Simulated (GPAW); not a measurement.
## Mn K ELNES/XANES of Mn2B (I4/mcm) from DFT

Aim: the near-edge shape at the Mn K edge of Mn2B (I4/mcm), and what the core hole does to it.

Program: GPAW 26.7.0. Level of theory: X-ray absorption from dipole matrix elements to empty bands, plane-wave PAW LDA. Results are calculated unless marked as measured.

Most raw output is cut from this account.

## 1. Starting point

The structure is tetragonal, space group I4/mcm (No. 140). Conventional cell: a = 5.148 Å, b = 5.148 Å, c = 4.208 Å, α = 90.00°, β = 90.00°, γ = 90.00°. Nearest to Mn lie 4 B at 2.20 Å and 3 Mn at 2.37 to 2.46 Å. Nearest to B lie 2 B at 2.10 Å and 8 Mn at 2.20 Å. Farther neighbours are not listed.

## 2. The field without a hole

A plain self-consistent run shows whether there is a gap and which moments survive; both decide the set-up of the core-hole run.

The input, scf.py:

```python
import numpy as np
from ase import Atoms
from ase.parallel import parprint, paropen
from gpaw import GPAW, PW, FermiDirac, Mixer, MixerDif, setup_paths
from gpaw.test import gen
setup_paths.insert(0, '.')
gen('Mn', name='nch1s', xcname='LDA', corehole=(1, 0, 0), write_xml=True)
from gpaw.mpi import world
world.barrier()

atoms = Atoms('Mn4B2',
    cell=[[-2.574, 2.574, 2.104],
     [2.574, -2.574, 2.104],
     [2.574, 2.574, -2.104]],
    scaled_positions=[[0.837, 0.663, 0.5],
     [0.337, 0.837, 0.174],
     [0.163, 0.337, 0.5],
     [0.663, 0.163, 0.826],
     [0.75, 0.75, 0],
     [0.25, 0.25, 0]],
    magmoms=[4.0, 4.0, 4.0, 4.0, 0.0, 0.0],
    pbc=True)
atoms.calc = calc = GPAW(legacy_gpaw=True, mode=PW(430, force_complex_dtype=True), xc='LDA', setups={0: 'nch1s'},
    kpts={'size': (8, 8, 8), 'gamma': True}, occupations=FermiDirac(0.05),
    charge=0, mixer=MixerDif(0.05, 8, 50), maxiter=150,
    convergence={'density': 0.0001, 'eigenstates': 1e-6}, txt='scf.txt')
energy = atoms.get_potential_energy() + calc.get_reference_energy()
ef = calc.get_fermi_level()
out = dict(energy=energy, fermi=ef, forces=atoms.get_forces().tolist(), magmoms=atoms.get_magnetic_moments().tolist())
parprint(f'all-electron energy {energy:.4f} eV, Fermi level {ef:.4f} eV')
ev = np.array([[calc.get_eigenvalues(k, s) for k in range(len(calc.get_ibz_k_points()))] for s in range(calc.get_number_of_spins())])
out['homo'], out['lumo'], out['counts'] = ev[ev < ef].max(), ev[ev > ef].min(), sorted(set((ev < ef).sum((0, 2)).tolist()))
out['filled'] = (ev[:, 0] < ef).sum(1).tolist()
import json
with paropen('out.json', 'w') as f:
    json.dump(out, f)
```

On the command line:

```
$ OMP_NUM_THREADS=1 mpirun -n 4 gpaw python scf.py
```

It took 100 s on 4 MPI ranks of Intel Xeon Platinum 8488C (Sapphire Rapids), shared host; peak memory 0.37 GiB; 6.6 min of CPU time.

The mesh shows no gap, so the system is treated as a metal and the core electron is put at the Fermi level (neutral cell).

## 3. Spectrum without a core hole, Mn atom 1

Without a hole the spectrum is the empty density of states of the right symmetry on the absorber, weighted by matrix elements. It needs only the small cell and serves as the baseline. The data set with a hole of occupation 0 only carries the core orbital.

The absorber has 4 B at 2.20 Å, 3 Mn at 2.37 to 2.46 Å and 8 Mn at 2.69 to 2.73 Å (15-fold, site symmetry m2m).

The input, xas.py:

```python
import numpy as np
from ase import Atoms
from ase.parallel import parprint, paropen
from gpaw import GPAW, PW, FermiDirac, Mixer, MixerDif, setup_paths
from gpaw.test import gen
setup_paths.insert(0, '.')
gen('Mn', name='nch1s', xcname='LDA', corehole=(1, 0, 0), write_xml=True)
from gpaw.mpi import world
world.barrier()

atoms = Atoms('Mn4B2',
    cell=[[-2.574, 2.574, 2.104],
     [2.574, -2.574, 2.104],
     [2.574, 2.574, -2.104]],
    scaled_positions=[[0.837, 0.663, 0.5],
     [0.337, 0.837, 0.174],
     [0.163, 0.337, 0.5],
     [0.663, 0.163, 0.826],
     [0.75, 0.75, 0],
     [0.25, 0.25, 0]],
    magmoms=[4.0, 4.0, 4.0, 4.0, 0.0, 0.0],
    pbc=True)
atoms.calc = calc = GPAW(legacy_gpaw=True, mode=PW(430, force_complex_dtype=True), xc='LDA', setups={0: 'nch1s'},
    kpts={'size': (10, 10, 10), 'gamma': True}, occupations=FermiDirac(0.1),
    charge=0, mixer=MixerDif(0.05, 8, 50), maxiter=150,
    convergence={'density': 0.0001, 'eigenstates': 1e-6}, txt='scf.txt')
energy = atoms.get_potential_energy() + calc.get_reference_energy()
ef = calc.get_fermi_level()
out = dict(energy=energy, fermi=ef, forces=atoms.get_forces().tolist(), magmoms=atoms.get_magnetic_moments().tolist())
parprint(f'all-electron energy {energy:.4f} eV, Fermi level {ef:.4f} eV')
ev = np.array([[calc.get_eigenvalues(k, s) for k in range(len(calc.get_ibz_k_points()))] for s in range(calc.get_number_of_spins())])
out['homo'], out['lumo'], out['counts'] = ev[ev < ef].max(), ev[ev > ef].min(), sorted(set((ev < ef).sum((0, 2)).tolist()))
out['filled'] = (ev[:, 0] < ef).sum(1).tolist()

from ase.units import Ha
from gpaw.xas import dipole_matrix_elements
nb = int(calc.get_number_of_electrons() / 2) + 56
top = nb
nscf = calc.fixed_density(kpts={'size': (5, 5, 5), 'gamma': True},
    convergence={'eigenstates': 1.0}, txt='nscf.txt')
nscf.diagonalize_full_hamiltonian(nbands=nb)
cell = atoms.cell.array
ops = [cell.T @ U.T @ np.linalg.inv(cell.T) for U in nscf.wfs.kd.symmetry.op_scc]
E = np.arange(-25, 34, 0.1)
fwhm = np.interp(E, [4, 25], [1.16, 3.5])
Y, X, zero, highest = 0, 0, 1e9, 1e9
for spin in range(nscf.get_number_of_spins()):
    wfs = nscf.wfs
    mine = wfs.bd.get_slice()  # this rank's bands
    A = dipole_matrix_elements(wfs.setups[0])
    eps = np.zeros((wfs.kd.nibzkpts, nb))
    d = np.zeros((3, A.shape[1], wfs.kd.nibzkpts, nb), complex)
    for kpt in wfs.kpt_u:
        if kpt.s == spin and 0 in kpt.P_ani:
            eps[kpt.k, mine] = kpt.eps_n * Ha
            d[:, :, kpt.k, mine] = (kpt.weight * wfs.nspins / 2) ** 0.5 * np.inner(A, kpt.P_ani[0])
    world.sum(eps)
    world.sum(d)
    T = np.einsum('amkn,bmkn->abkn', d, d.conj()).real
    T = sum(np.einsum('ai,ijkn,bj->abkn', R, T, R) for R in ops) / len(ops)
    empty = eps > ef
    zero, highest = min(zero, eps[empty].min()), min(highest, eps[:, top - 1].min())
    lines = [(eps, T, empty)] if spin == 0 else lines + [(eps, T, empty)]
for eps, T, empty in lines:
    f = np.einsum('aakn->akn', T).reshape(3, -1)
    x = eps.ravel() - zero
    w = np.interp(x, E, fwhm) / 2.35482
    g = np.exp(-0.5 * ((E[:, None] - x) / w) ** 2) / (w * (2 * np.pi) ** 0.5)
    Y = Y + (f * empty.ravel()) @ g.T
    X = X + (f * ~empty.ravel()) @ g.T
out.update(E=E.round(2).tolist(), xas=Y.tolist(), xes=X.tolist(), zero=zero, valid=highest - zero, nk=len(eps), nb=nb)
for i in range(0, len(E), 10):
    parprint(f'{E[i]:7.2f}', *(f'{v:10.3e}' for v in Y[:, i]))
import json
with paropen('out.json', 'w') as f:
    json.dump(out, f)
```

On the command line:

```
$ OMP_NUM_THREADS=1 mpirun -n 4 gpaw python xas.py
```

Elapsed: 3.9 min, on 4 MPI ranks; peak memory 0.66 GiB.

The Mn K spectrum, Mn atom 1, no core hole (energy from the lowest empty level; intensity scaled to a mean of 1 over the first 20 eV; polarised curves are means over the symmetry-equivalent atoms):

| E (eV) | isotropic | ε ⊥ c | ε ∥ c |
| --- | --- | --- | --- |
| -2.0 | 0.00 | 0.00 | 0.00 |
| -1.5 | 0.00 | 0.00 | 0.00 |
| -1.0 | 0.00 | 0.01 | 0.00 |
| -0.5 | 0.04 | 0.04 | 0.03 |
| 0.0 | 0.15 | 0.16 | 0.12 |
| 0.5 | 0.29 | 0.31 | 0.23 |
| 1.0 | 0.39 | 0.41 | 0.33 |
| 1.5 | 0.45 | 0.47 | 0.42 |
| 2.0 | 0.49 | 0.50 | 0.47 |
| 2.5 | 0.49 | 0.50 | 0.46 |
| 3.0 | 0.43 | 0.44 | 0.42 |
| 3.5 | 0.42 | 0.39 | 0.47 |
| 4.0 | 0.45 | 0.39 | 0.55 |
| 4.5 | 0.40 | 0.37 | 0.46 |
| 5.0 | 0.39 | 0.41 | 0.34 |
| 5.5 | 0.52 | 0.61 | 0.33 |
| 6.0 | 0.59 | 0.72 | 0.32 |
| 6.5 | 0.53 | 0.65 | 0.30 |
| 7.0 | 0.46 | 0.54 | 0.30 |
| 7.5 | 0.43 | 0.50 | 0.30 |
| 8.0 | 0.45 | 0.52 | 0.30 |
| 8.5 | 0.47 | 0.54 | 0.32 |
| 9.0 | 0.50 | 0.54 | 0.42 |
| 9.5 | 0.61 | 0.60 | 0.63 |
| 10.0 | 0.81 | 0.75 | 0.92 |
| 10.5 | 1.02 | 0.94 | 1.18 |
| 11.0 | 1.18 | 1.11 | 1.32 |
| 11.5 | 1.27 | 1.21 | 1.39 |
| 12.0 | 1.30 | 1.23 | 1.45 |
| 12.5 | 1.32 | 1.20 | 1.55 |
| 13.0 | 1.36 | 1.20 | 1.70 |
| 13.5 | 1.44 | 1.24 | 1.85 |
| 14.0 | 1.56 | 1.34 | 1.99 |
| 14.5 | 1.67 | 1.46 | 2.10 |
| 15.0 | 1.77 | 1.60 | 2.12 |
| 15.5 | 1.82 | 1.72 | 2.03 |
| 16.0 | 1.81 | 1.80 | 1.84 |
| 16.5 | 1.76 | 1.83 | 1.62 |
| 17.0 | 1.70 | 1.83 | 1.43 |
| 17.5 | 1.66 | 1.82 | 1.35 |
| 18.0 | 1.66 | 1.82 | 1.36 |
| 18.5 | 1.69 | 1.83 | 1.42 |
| 19.0 | 1.73 | 1.84 | 1.49 |
| 19.5 | 1.75 | 1.86 | 1.54 |
| 20.0 | 1.75 | 1.85 | 1.55 |
| 20.5 | 1.70 | 1.79 | 1.53 |
| 21.0 | 1.62 | 1.69 | 1.47 |
| 21.5 | 1.49 | 1.53 | 1.40 |
| 22.0 | 1.35 | 1.36 | 1.32 |
| 22.5 | 1.21 | 1.20 | 1.23 |
| 23.0 | 1.09 | 1.06 | 1.15 |
| 23.5 | 1.01 | 0.97 | 1.09 |
| 24.0 | 0.96 | 0.92 | 1.04 |
| 24.5 | 0.94 | 0.91 | 1.00 |
| 25.0 | 0.94 | 0.93 | 0.97 |
| 25.5 | 0.95 | 0.96 | 0.94 |
| 26.0 | 0.96 | 0.99 | 0.91 |
| 26.5 | 0.98 | 1.02 | 0.88 |
| 27.0 | 0.98 | 1.05 | 0.86 |
| 27.5 | 0.99 | 1.06 | 0.85 |
| 28.0 | 1.00 | 1.06 | 0.86 |
| 28.5 | 1.00 | 1.06 | 0.89 |
| 29.0 | 1.02 | 1.06 | 0.94 |
| 29.5 | 1.04 | 1.07 | 0.99 |
| 30.0 | 1.07 | 1.09 | 1.02 |
| 30.5 | 1.08 | 1.11 | 1.03 |
| 31.0 | 1.09 | 1.13 | 1.01 |
| 31.5 | 1.08 | 1.14 | 0.97 |
| 32.0 | 1.06 | 1.13 | 0.93 |

Main maxima below 30 eV (height): 2.2 eV (0.50), 6.0 eV (0.59), 15.7 eV (1.83) and 19.7 eV (1.75). A K edge sees empty p states. The weak features of the first eV are p character mixed into the empty d bands; the main 4p edge lies above them.

The same matrix elements for filled bands give the Mn K emission of Mn atom 1 (ground-state approximation; energy from the lowest empty level, largest value 1):

| E (eV) | emission |
| --- | --- |
| -24.00 | 0.00 |
| -23.25 | 0.00 |
| -22.50 | 0.00 |
| -21.75 | 0.00 |
| -21.00 | 0.00 |
| -20.25 | 0.00 |
| -19.50 | 0.00 |
| -18.75 | 0.00 |
| -18.00 | 0.00 |
| -17.25 | 0.00 |
| -16.50 | 0.00 |
| -15.75 | 0.00 |
| -15.00 | 0.00 |
| -14.25 | 0.00 |
| -13.50 | 0.00 |
| -12.75 | 0.00 |
| -12.00 | 0.00 |
| -11.25 | 0.04 |
| -10.50 | 0.12 |
| -9.75 | 0.18 |
| -9.00 | 0.15 |
| -8.25 | 0.10 |
| -7.50 | 0.10 |
| -6.75 | 0.13 |
| -6.00 | 0.22 |
| -5.25 | 0.29 |
| -4.50 | 0.35 |
| -3.75 | 0.58 |
| -3.00 | 0.98 |
| -2.25 | 0.75 |
| -1.50 | 0.39 |
| -0.75 | 0.24 |
| 0.00 | 0.08 |
| 0.75 | 0.01 |
| 1.50 | 0.00 |
| 2.25 | 0.00 |
| 3.00 | 0.00 |

Emission maxima: -9.6 eV (0.18) and -2.8 eV (1.00).

## 4. Reference energy of the supercell

The photon energy needs a difference of total energies, so the cell and mesh of the coming hole run are first run without a hole.

scf.py, as its differences from that of step 2:

```diff
@@ -10,16 +10,28 @@
 
-atoms = Atoms('Mn4B2',
-    cell=[[-2.574, 2.574, 2.104],
-     [2.574, -2.574, 2.104],
-     [2.574, 2.574, -2.104]],
-    scaled_positions=[[0.837, 0.663, 0.5],
-     [0.337, 0.837, 0.174],
-     [0.163, 0.337, 0.5],
-     [0.663, 0.163, 0.826],
-     [0.75, 0.75, 0],
-     [0.25, 0.25, 0]],
-    magmoms=[4.0, 4.0, 4.0, 4.0, 0.0, 0.0],
+atoms = Atoms('Mn12B6',
+    cell=[[0, 5.148, 0],
+     [5.148, 0, 0],
+     [-2.574, -2.574, -6.312]],
+    scaled_positions=[[0.17033333, 0.99633333, 0.66666667],
+     [0.837, 0.663, 0],
+     [0.50366667, 0.32966667, 0.33333333],
+     [0.67033333, 0.17033333, 0.66666667],
+     [0.337, 0.837, 0],
+     [0.00366667, 0.50366667, 0.33333333],
+     [0.163, 0.337, 0],
+     [0.82966667, 0.00366667, 0.33333333],
+     [0.49633333, 0.67033333, 0.66666667],
+     [0.663, 0.163, 0],
+     [0.32966667, 0.82966667, 0.33333333],
+     [0.99633333, 0.49633333, 0.66666667],
+     [0.75, 0.75, 0.5],
+     [0.41666667, 0.41666667, 0.83333333],
+     [0.08333333, 0.08333333, 0.16666667],
+     [0.91666667, 0.91666667, 0.83333333],
+     [0.58333333, 0.58333333, 0.16666667],
+     [0.25, 0.25, 0.5]],
+    magmoms=[4.0, 4.0, 4.0, 4.0, 4.0, 4.0, 4.0, 4.0, 4.0, 4.0, 4.0, 4.0, 0.0, 0.0, 0.0, 0.0, 0.0, 0.0],
     pbc=True)
 atoms.calc = calc = GPAW(legacy_gpaw=True, mode=PW(430, force_complex_dtype=True), xc='LDA', setups={0: 'nch1s'},
-    kpts={'size': (8, 8, 8), 'gamma': True}, occupations=FermiDirac(0.05),
+    kpts={'size': (4, 4, 4), 'gamma': True}, occupations=FermiDirac(0.1),
     charge=0, mixer=MixerDif(0.05, 8, 50), maxiter=150,
```

On the command line:

```
$ OMP_NUM_THREADS=1 mpirun -n 4 gpaw python scf.py
```

Elapsed: 4.9 min, on 4 MPI ranks; peak memory 0.7 GiB.

Reference energy: -381623.585 eV with the cores included.

## 5. Spectrum with XCH, Mn atom 1

The holes are 5.1 Å apart. In GPAW the data set carries the hole's charge, so charge=0 means a charged cell and charge=-1 a neutral one. The excited electron is kept in the cell, where it fills the lowest empty states and screens the hole. After the field has converged, empty bands are computed with the density fixed and the dipole matrix elements are summed.

xas.py, as its differences from that of step 3:

```diff
@@ -6,3 +6,3 @@
 setup_paths.insert(0, '.')
-gen('Mn', name='nch1s', xcname='LDA', corehole=(1, 0, 0), write_xml=True)
+gen('Mn', name='fch1s', xcname='LDA', corehole=(1, 0, 1), write_xml=True)
 from gpaw.mpi import world
@@ -10,17 +10,29 @@
 
-atoms = Atoms('Mn4B2',
-    cell=[[-2.574, 2.574, 2.104],
-     [2.574, -2.574, 2.104],
-     [2.574, 2.574, -2.104]],
-    scaled_positions=[[0.837, 0.663, 0.5],
-     [0.337, 0.837, 0.174],
-     [0.163, 0.337, 0.5],
-     [0.663, 0.163, 0.826],
-     [0.75, 0.75, 0],
-     [0.25, 0.25, 0]],
-    magmoms=[4.0, 4.0, 4.0, 4.0, 0.0, 0.0],
+atoms = Atoms('Mn12B6',
+    cell=[[0, 5.148, 0],
+     [5.148, 0, 0],
+     [-2.574, -2.574, -6.312]],
+    scaled_positions=[[0.17033333, 0.99633333, 0.66666667],
+     [0.837, 0.663, 0],
+     [0.50366667, 0.32966667, 0.33333333],
+     [0.67033333, 0.17033333, 0.66666667],
+     [0.337, 0.837, 0],
+     [0.00366667, 0.50366667, 0.33333333],
+     [0.163, 0.337, 0],
+     [0.82966667, 0.00366667, 0.33333333],
+     [0.49633333, 0.67033333, 0.66666667],
+     [0.663, 0.163, 0],
+     [0.32966667, 0.82966667, 0.33333333],
+     [0.99633333, 0.49633333, 0.66666667],
+     [0.75, 0.75, 0.5],
+     [0.41666667, 0.41666667, 0.83333333],
+     [0.08333333, 0.08333333, 0.16666667],
+     [0.91666667, 0.91666667, 0.83333333],
+     [0.58333333, 0.58333333, 0.16666667],
+     [0.25, 0.25, 0.5]],
+    magmoms=[4.0, 4.0, 4.0, 4.0, 4.0, 4.0, 4.0, 4.0, 4.0, 4.0, 4.0, 4.0, 0.0, 0.0, 0.0, 0.0, 0.0, 0.0],
     pbc=True)
-atoms.calc = calc = GPAW(legacy_gpaw=True, mode=PW(430, force_complex_dtype=True), xc='LDA', setups={0: 'nch1s'},
-    kpts={'size': (10, 10, 10), 'gamma': True}, occupations=FermiDirac(0.1),
-    charge=0, mixer=MixerDif(0.05, 8, 50), maxiter=150,
+atoms.calc = calc = GPAW(legacy_gpaw=True, mode=PW(430, force_complex_dtype=True), xc='LDA', setups={0: 'fch1s'},
+    kpts={'size': (4, 4, 4), 'gamma': True}, occupations=FermiDirac(0.1),
+    charge=-1, mixer=MixerDif(0.05, 8, 50), maxiter=150,
     convergence={'density': 0.0001, 'eigenstates': 1e-6}, txt='scf.txt')
@@ -36,10 +48,9 @@
 from gpaw.xas import dipole_matrix_elements
-nb = int(calc.get_number_of_electrons() / 2) + 56
-top = nb
-nscf = calc.fixed_density(kpts={'size': (5, 5, 5), 'gamma': True},
-    convergence={'eigenstates': 1.0}, txt='nscf.txt')
-nscf.diagonalize_full_hamiltonian(nbands=nb)
+nb = int(calc.get_number_of_electrons() / 2) + 162
+top, nb = nb, nb + 8 + nb // 12
+nscf = calc.fixed_density(kpts={'size': (4, 4, 4), 'gamma': True}, nbands=nb,
+    convergence={'bands': top, 'eigenstates': 5e-3}, maxiter=60, txt='nscf.txt')
 cell = atoms.cell.array
 ops = [cell.T @ U.T @ np.linalg.inv(cell.T) for U in nscf.wfs.kd.symmetry.op_scc]
-E = np.arange(-25, 34, 0.1)
+E = np.arange(-6, 34, 0.1)
 fwhm = np.interp(E, [4, 25], [1.16, 3.5])
```

On the command line:

```
$ OMP_NUM_THREADS=1 mpirun -n 4 gpaw python xas.py
```

Run time: 11 min. Hardware: 4 MPI ranks; peak memory 1.2 GiB; 46 min of CPU time.

The Mn K spectrum, Mn atom 1, excited-electron core hole (neutral cell) (energy from the lowest empty level; intensity scaled to a mean of 1 over the first 20 eV; polarised curves are means over the symmetry-equivalent atoms):

| E (eV) | isotropic | ε ⊥ c | ε ∥ c |
| --- | --- | --- | --- |
| -2.00 | 0.00 | 0.00 | 0.00 |
| -1.25 | 0.00 | 0.00 | 0.00 |
| -0.50 | 0.04 | 0.05 | 0.03 |
| 0.25 | 0.22 | 0.25 | 0.17 |
| 1.00 | 0.37 | 0.40 | 0.33 |
| 1.75 | 0.45 | 0.47 | 0.42 |
| 2.50 | 0.49 | 0.51 | 0.45 |
| 3.25 | 0.38 | 0.37 | 0.41 |
| 4.00 | 0.40 | 0.34 | 0.51 |
| 4.75 | 0.39 | 0.40 | 0.37 |
| 5.50 | 0.54 | 0.65 | 0.31 |
| 6.25 | 0.52 | 0.62 | 0.33 |
| 7.00 | 0.45 | 0.52 | 0.29 |
| 7.75 | 0.44 | 0.52 | 0.30 |
| 8.50 | 0.45 | 0.50 | 0.36 |
| 9.25 | 0.56 | 0.57 | 0.55 |
| 10.00 | 0.87 | 0.82 | 0.97 |
| 10.75 | 1.21 | 1.13 | 1.35 |
| 11.50 | 1.32 | 1.25 | 1.46 |
| 12.25 | 1.32 | 1.20 | 1.57 |
| 13.00 | 1.41 | 1.22 | 1.80 |
| 13.75 | 1.57 | 1.36 | 1.99 |
| 14.50 | 1.73 | 1.55 | 2.08 |
| 15.25 | 1.80 | 1.71 | 1.98 |
| 16.00 | 1.76 | 1.78 | 1.72 |
| 16.75 | 1.69 | 1.80 | 1.47 |
| 17.50 | 1.66 | 1.80 | 1.36 |
| 18.25 | 1.65 | 1.81 | 1.33 |
| 19.00 | 1.65 | 1.80 | 1.35 |
| 19.75 | 1.63 | 1.74 | 1.41 |
| 20.50 | 1.57 | 1.64 | 1.44 |
| 21.25 | 1.43 | 1.46 | 1.39 |
| 22.00 | 1.25 | 1.24 | 1.26 |
| 22.75 | 1.06 | 1.04 | 1.11 |
| 23.50 | 0.93 | 0.91 | 0.98 |
| 24.25 | 0.87 | 0.86 | 0.91 |
| 25.00 | 0.87 | 0.87 | 0.87 |
| 25.75 | 0.89 | 0.91 | 0.86 |
| 26.50 | 0.92 | 0.95 | 0.84 |
| 27.25 | 0.94 | 0.99 | 0.84 |
| 28.00 | 0.96 | 1.01 | 0.85 |
| 28.75 | 0.98 | 1.03 | 0.89 |
| 29.50 | 1.00 | 1.04 | 0.93 |
| 30.25 | 1.02 | 1.05 | 0.94 |
| 31.00 | 1.01 | 1.05 | 0.93 |
| 31.75 | 0.99 | 1.03 | 0.90 |

Main maxima below 30 eV (height): 2.3 eV (0.50), 5.8 eV (0.57) and 15.3 eV (1.80). 

The total-energy difference is 6518.58 eV.

## 6. Reference energy of the cell

The cell and mesh change for the next run, so it gets a reference energy of its own.

The input, scf.py:

```python
import numpy as np
from ase import Atoms
from ase.parallel import parprint, paropen
from gpaw import GPAW, PW, FermiDirac, Mixer, MixerDif, setup_paths
from gpaw.test import gen
setup_paths.insert(0, '.')
gen('Mn', name='nch1s', xcname='LDA', corehole=(1, 0, 0), write_xml=True)
from gpaw.mpi import world
world.barrier()

atoms = Atoms('Mn4B2',
    cell=[[-2.574, 2.574, 2.104],
     [2.574, -2.574, 2.104],
     [2.574, 2.574, -2.104]],
    scaled_positions=[[0.837, 0.663, 0.5],
     [0.337, 0.837, 0.174],
     [0.163, 0.337, 0.5],
     [0.663, 0.163, 0.826],
     [0.75, 0.75, 0],
     [0.25, 0.25, 0]],
    magmoms=[4.0, 4.0, 4.0, 4.0, 0.0, 0.0],
    pbc=True)
atoms.calc = calc = GPAW(legacy_gpaw=True, mode=PW(430, force_complex_dtype=True), xc='LDA', setups={0: 'nch1s'},
    kpts={'size': (5, 5, 5), 'gamma': True}, occupations=FermiDirac(0.1),
    charge=0, mixer=MixerDif(0.05, 8, 50), maxiter=150,
    convergence={'density': 0.0001, 'eigenstates': 1e-6}, txt='scf.txt')
energy = atoms.get_potential_energy() + calc.get_reference_energy()
ef = calc.get_fermi_level()
out = dict(energy=energy, fermi=ef, forces=atoms.get_forces().tolist(), magmoms=atoms.get_magnetic_moments().tolist())
parprint(f'all-electron energy {energy:.4f} eV, Fermi level {ef:.4f} eV')
ev = np.array([[calc.get_eigenvalues(k, s) for k in range(len(calc.get_ibz_k_points()))] for s in range(calc.get_number_of_spins())])
out['homo'], out['lumo'], out['counts'] = ev[ev < ef].max(), ev[ev > ef].min(), sorted(set((ev < ef).sum((0, 2)).tolist()))
out['filled'] = (ev[:, 0] < ef).sum(1).tolist()
import json
with paropen('out.json', 'w') as f:
    json.dump(out, f)
```

On the command line:

```
$ OMP_NUM_THREADS=1 mpirun -n 4 gpaw python scf.py
```

Elapsed: 32 s, on 4 MPI ranks; peak memory 0.3 GiB; 2.1 min of CPU time.

(Part 1 of 2 ends here.)

[Logs are printed without paths, hosts, clocks, repeated set-up lines and the standing remarks that a program may print on its own settings, such as how far it seeks lower states.]

[Hosts, paths, dates, database ids (printed as entryN), source tags and the programs' standing remarks are cut or masked in the printed files.]

[Lists of maxima count a maximum above −3 eV only where it reaches 4 % of the highest in the window and stands out from its surroundings by 2 % of it (1.5 % where it reaches 55 %); shoulders and weaker maxima are passed over, and of the rest the first, up to two pre-edge ones and the few strongest are named.]
